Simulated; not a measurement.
# Mg(0001) / 4.5 Å / 5 layers Hf(0001) / 5.5 Å / Mg(0001): current against voltage, part 2 of 2

Wanted: I(V), the biased transmission and the potential profile of Mg(0001) / 4.5 Å / 5 layers Hf(0001) / 5.5 Å / Mg(0001).

unnamed code; plane-wave DFT, PBE, PAW files; density and current solved under bias between two reservoirs (Landauer), atoms on ideal sites; PAW set soft_1.

So far. Step 2 (With a voltage probe of 25 meV): The biased cycles converged, and the potential of a lead differs from one period to the next by at most 40 meV, within some hundredths of an eV as wanted.

## (3) Coherent transport alone

The probe is taken away, which leaves coherent transport: elastic scattering and the film's resonances stay, the loss of phase and energy in the film goes, and states bound in the film are filled by rule, by the side they lie on.

input.yaml

```yaml
crystal:
  lattice:
    - [3.20927, 0.0, 0.0]
    - [-1.604635, 2.7793093476, 0.0]
    - [0.0, 0.0, 80.9294840541]
  atoms:
    - { symbol: Mg, position: [0.3333333333, 0.6666666667, 0.0864950528] }
    - { symbol: Mg, position: [0.6666666667, 0.3333333333, 0.1186856078] }
    - { symbol: Mg, position: [0.3333333333, 0.6666666667, 0.1508761627] }
    - { symbol: Mg, position: [0.6666666667, 0.3333333333, 0.1830667176] }
    - { symbol: Mg, position: [0.3333333333, 0.6666666667, 0.2152572725] }
    - { symbol: Mg, position: [0.6666666667, 0.3333333333, 0.2474478274] }
    - { symbol: Mg, position: [0.3333333333, 0.6666666667, 0.2796383823] }
    - { symbol: Mg, position: [0.6666666667, 0.3333333333, 0.3118289372] }
    - { symbol: Mg, position: [0.3333333333, 0.6666666667, 0.3440194921] }
    - { symbol: Mg, position: [0.6666666667, 0.3333333333, 0.376210047] }
    - { symbol: Hf, position: [0.3333333333, 0.6666666667, 0.4318140095] }
    - { symbol: Hf, position: [0.6666666667, 0.3333333333, 0.4628178957] }
    - { symbol: Hf, position: [0.3333333333, 0.6666666667, 0.4938217819] }
    - { symbol: Hf, position: [0.6666666667, 0.3333333333, 0.5248256681] }
    - { symbol: Hf, position: [0.3333333333, 0.6666666667, 0.5558295543] }
    - { symbol: Mg, position: [0.6666666667, 0.3333333333, 0.623789953] }
    - { symbol: Mg, position: [0.3333333333, 0.6666666667, 0.6559805079] }
    - { symbol: Mg, position: [0.6666666667, 0.3333333333, 0.6881710628] }
    - { symbol: Mg, position: [0.3333333333, 0.6666666667, 0.7203616177] }
    - { symbol: Mg, position: [0.6666666667, 0.3333333333, 0.7525521726] }
    - { symbol: Mg, position: [0.3333333333, 0.6666666667, 0.7847427275] }
    - { symbol: Mg, position: [0.6666666667, 0.3333333333, 0.8169332824] }
    - { symbol: Mg, position: [0.3333333333, 0.6666666667, 0.8491238373] }
    - { symbol: Mg, position: [0.6666666667, 0.3333333333, 0.8813143922] }
    - { symbol: Mg, position: [0.3333333333, 0.6666666667, 0.9135049472] }
kpoints:
  mp_grid: { grid: [7, 7, 1] }
hamiltonian:
  xc: pbe
  pseudopotentials: { kind: paw, paw: { folder: soft_1 } }
scf:
  occupations: { method: fermi_dirac, width: 0.1 }
  max_iter: 80
output:
  current_voltage:
    leads: [[4, 6], [19, 21]]
    bias: [0.5]
    kmesh: [14, 14]
    de: 0.036
    electrode_ends: [9, 15]
  write_potential: true
  write_density: true
  volumetric_format: npy
```

Launch:

```bash
$ dft run input.yaml --threads 4 --pin off --max-ram 15360MiB --backend cpu --events-out ev --progress --plain --runs-dir out
```

Numbers of over 12 decimals in the logs are rounded to 6 here.

The log of the run:

```text
[...]
Crystal: 25 atoms, lattice volume = 721.855 Å³
Basis set: ecut = 420 eV, 14347 PW (Γ)
Bands: 198, of which v1, the nominal top of the filled ones, is band 165 counted from 1 (164 counted from 0)
Symmetry: 6 space group operations
[...]
k-points: 8 of 49 (time reversal used)
[...]
SCF iter   1: F=—  HF=-117093.610351 eV  |F-HF|=—  |Δ(HF+E_count)|=         —  Δρ=3.38e-2  dr2=3.51e3  ethr=3.10e-3  ⟨swp⟩=6.6  Hψ=6711  notcnv=0  defer=18
[...]
SCF iter  12: F=-117084.450795 eV  HF=-117084.450795 eV  |F-HF|=1.63e-8  |Δ(HF+E_count)|=   2.21e-8  Δρ=1.11e-6  dr2=2.66e-8  ethr=3.03e-11  ⟨swp⟩=26.1  Hψ=10962  notcnv=0
SCF 1 converged in 12 iterations: F = -117084.450795 eV  dr2 = 2.66e-8
[...]
bias +0 V, iteration  1: dr2 4.26e-2 eV, mean Fermi level 5.6988 eV
bias +0 V, iteration  2: dr2 2.94e-4 eV, mean Fermi level 5.7033 eV
bias +0 V, iteration  3: dr2 2.19e-5 eV, mean Fermi level 5.7039 eV
bias +0 V, iteration  4: dr2 3.09e-6 eV, mean Fermi level 5.7042 eV
bias +0 V, iteration  5: dr2 1.26e-6 eV, mean Fermi level 5.7042 eV
bias +0 V, iteration  6: dr2 9.36e-8 eV, mean Fermi level 5.7042 eV
bias +0.5 V, iteration  1: dr2 1.26e2 eV, mean Fermi level 5.6453 eV
bias +0.5 V, iteration  2: dr2 2.19e1 eV, mean Fermi level 5.6684 eV
bias +0.5 V, iteration  3: dr2 4.06e-1 eV, mean Fermi level 5.6908 eV
bias +0.5 V, iteration  4: dr2 6.47e-2 eV, mean Fermi level 5.6895 eV
bias +0.5 V, iteration  5: dr2 1.23e-3 eV, mean Fermi level 5.6879 eV
bias +0.5 V, iteration  6: dr2 2.73e-3 eV, mean Fermi level 5.6875 eV
bias +0.5 V, iteration  7: dr2 5.39e-4 eV, mean Fermi level 5.6878 eV
bias +0.5 V, iteration  8: dr2 2.46e-5 eV, mean Fermi level 5.6878 eV
bias +0.5 V, iteration  9: dr2 2.63e-6 eV, mean Fermi level 5.6879 eV
bias +0.5 V, iteration 10: dr2 3.33e-8 eV, mean Fermi level 5.6879 eV
transmission: 143 of 1416 steps passed
transmission: 285 of 1416 steps passed
[...]
transmission: 1416 of 1416 steps passed
[...]
SCF converged after 12 iterations
Free energy (F): -117084.450795 eV
[...]
Internal energy: -117083.961171 eV  (E = F + TS)
E sigma→0 (E₀):  -117084.205983 eV
Entropy (-TS):   -0.489624 eV (-19.585 meV/atom)
Fermi energy:    5.698349 eV
[...]
--- Band table (eV; the first three rows and the last of 8) ---
  k-point 0: bands = [... 161 lower, 4.2808, 5.2111, 5.3052, 5.7180, 5.8915, 6.0337, 6.2283, 6.5411, ... 29 higher]
  k-point 1: bands = [... 161 lower, 4.6435, 5.2601, 5.4048, 5.5815, 5.6260, 5.9124, 5.9976, 6.0981, ... 29 higher]
  k-point 2: bands = [... 161 lower, 5.0720, 5.1297, 5.1602, 5.4916, 5.5836, 5.7992, 5.8792, 6.2739, ... 29 higher]
  k-point 7: bands = [... 161 lower, 5.8169, 5.9371, 5.9432, 6.0091, 6.0396, 6.0439, 6.0522, 6.0638, ... 29 higher]
--- Current–voltage curve ---
[...]
electrodes : end at 30.45 and 50.48 Å
  density    : 247 bands, filled at a thermal energy of 1.000e-1 eV; current at 300 K
[...]
+0.5     3.1406e-6           2.1781e-6            3.1299e-6       2.7162e-8     +0.472           1.99e-3           39.6   10
  At 0 V the conductance is 6.9449e-6 S, 7.7862e13 S/m².
  At 0.5 V, more electrons lie in bound states, which couple to no lead and are filled by their side, than have moved since 0 V: before a thin film that holds them the field can be low. See output.current_voltage.electrode_ends.
```

Wall time 6.5 min (4 threads of Arm Neoverse V2, shared host); peak memory 3.8 GiB; 23 min of CPU time.

Numbers from this step:

* conductance at 0 V: 7.79e13 S/m²
* conductance at 0 V per cell: 0.08963 G₀
* current at 0.5 V: 3.14e-6 A
* voltage drop at 0.5 V: 0.4720 V
* I/V at the lowest positive bias, per cell: 0.08107 G₀

Cell area 8.920 Å². The current through one cell, I by bias:

| bias (V) | current through one cell, I (μA) |
| --- | --- |
| 0.000 | 0 |
| 0.500 | 3.14 |

Curves for up to five of the biases; the window between the two Fermi levels is ±V/2. The transmission per spin, zone mean by energy, zero at the mean Fermi level; read off at these points:

| energy (eV) | 0 V | 0.5 V |
| --- | --- | --- |
| -0.540 | - | 0.00296 |
| -0.504 | - | 0.00148 |
| -0.468 | - | 0.00216 |
| -0.432 | - | 0.00572 |
| -0.396 | - | 0.0474 |
| -0.360 | - | 0.0364 |
| -0.324 | - | 0.0450 |
| -0.288 | 0.112 | 0.0565 |
| -0.252 | 0.0848 | 0.114 |
| -0.216 | 0.0959 | 0.0780 |
| -0.180 | 0.0923 | 0.0969 |
| -0.144 | 0.0789 | 0.149 |
| -0.108 | 0.0514 | 0.0800 |
| -0.072 | 0.0461 | 0.0511 |
| -0.036 | 0.0724 | 0.0456 |
| 0.000 | 0.0996 | 0.0491 |
| 0.036 | 0.102 | 0.0575 |
| 0.072 | 0.115 | 0.0974 |
| 0.108 | 0.0839 | 0.139 |
| 0.144 | 0.0580 | 0.0920 |
| 0.180 | 0.0733 | 0.0717 |
| 0.216 | 0.0650 | 0.0522 |
| 0.252 | 0.0674 | 0.0485 |
| 0.288 | 0.0707 | 0.0786 |
| 0.324 | - | 0.0853 |
| 0.360 | - | 0.0495 |
| 0.396 | - | 0.0379 |
| 0.432 | - | 0.0623 |
| 0.468 | - | 0.0409 |
| 0.504 | - | 0.0320 |
| 0.540 | - | 0.0414 |

Table of open channels of the leads at 0 V, zone mean by energy, zero at the Fermi level:

| energy (eV) | channels left | channels right |
| --- | --- | --- |
| -0.288 | 0.832 | 0.832 |
| -0.252 | 0.832 | 0.832 |
| -0.216 | 0.862 | 0.862 |
| -0.180 | 0.893 | 0.893 |
| -0.144 | 0.923 | 0.954 |
| -0.108 | 0.954 | 0.954 |
| -0.072 | 0.954 | 0.954 |
| -0.036 | 0.893 | 0.893 |
| 0.000 | 0.832 | 0.832 |
| 0.036 | 0.832 | 0.832 |
| 0.072 | 0.832 | 0.832 |
| 0.108 | 0.832 | 0.832 |
| 0.144 | 0.985 | 0.985 |
| 0.180 | 0.923 | 0.923 |
| 0.216 | 1.08 | 1.08 |
| 0.252 | 1.11 | 1.11 |
| 0.288 | 1.11 | 1.11 |

Hartree potential energy less that at 0 V, planar mean, 0.5 V against z:

| z (Å) | Hartree potential energy less that at 0 V, planar mean, 0.5 V (eV) |
| --- | --- |
| 0.0 | -0.0154 |
| 2.5 | 0.106 |
| 5.0 | 0.215 |
| 7.5 | 0.232 |
| 10.0 | 0.231 |
| 12.5 | 0.229 |
| 15.0 | 0.226 |
| 17.5 | 0.222 |
| 20.0 | 0.220 |
| 22.5 | 0.222 |
| 25.0 | 0.221 |
| 27.5 | 0.220 |
| 30.0 | 0.222 |
| 32.5 | 0.200 |
| 35.0 | 0.161 |
| 37.5 | 0.125 |
| 40.0 | 0.0673 |
| 42.5 | 0.0412 |
| 45.0 | 0.0187 |
| 47.5 | -0.181 |
| 50.0 | -0.252 |
| 52.5 | -0.249 |
| 55.0 | -0.251 |
| 57.5 | -0.251 |
| 60.0 | -0.251 |
| 62.5 | -0.253 |
| 65.0 | -0.262 |
| 67.5 | -0.264 |
| 70.0 | -0.265 |
| 72.5 | -0.269 |
| 75.0 | -0.266 |
| 77.5 | -0.182 |
| 80.0 | -0.0605 |

The conductance at 0 V is 7.8e13 S/m², 14 % under the 9.0e13 S/m² of the last finished run.

## (4) What came out

```json
{"conductance at 0 V, with the probe": "9.0e13 S/m²", "current density at 0.5 V, with the probe": "5.12e13 A/m²", "voltage drop at 0.5 V, with the probe": "0.460 V"}
```

With the voltage probe the junction passes 5.1e13 A/m² at 0.5 V and has a conductance of 9.0e13 S/m² at 0 V. With 0.10 G0 per surface cell the junction lies between tunnelling and contact. 92.0 % of the bias falls between the cuts in the two leads at 0.5 V, the rest at the reservoirs. On every other k-point the current with the probe differs by up to 18 % (at 0.5 V), so the mesh isn't converged. On every other k-point the current without the probe differs by up to 31 % (at 0.5 V), so the mesh isn't converged. With the voltage probe the current at 0.5 V is 1.45 times that of coherent transport alone; a probe lets electrons enter the film and leave at another wavevector and energy, and it also changes the film's filling under bias. Spin-orbit coupling is left out, which matters for Hf. Hf(0001) is stretched by 0.39 % in plane to fit Mg(0001), at its own atomic volume.

[Logs are printed without paths, hosts, clocks, repeated set-up lines and the standing remarks that a program may print on its own settings, such as how far it seeks lower states.]

[Hosts, paths, dates, database ids (printed as entryN), source tags and the programs' standing remarks are cut or masked in the printed files.]
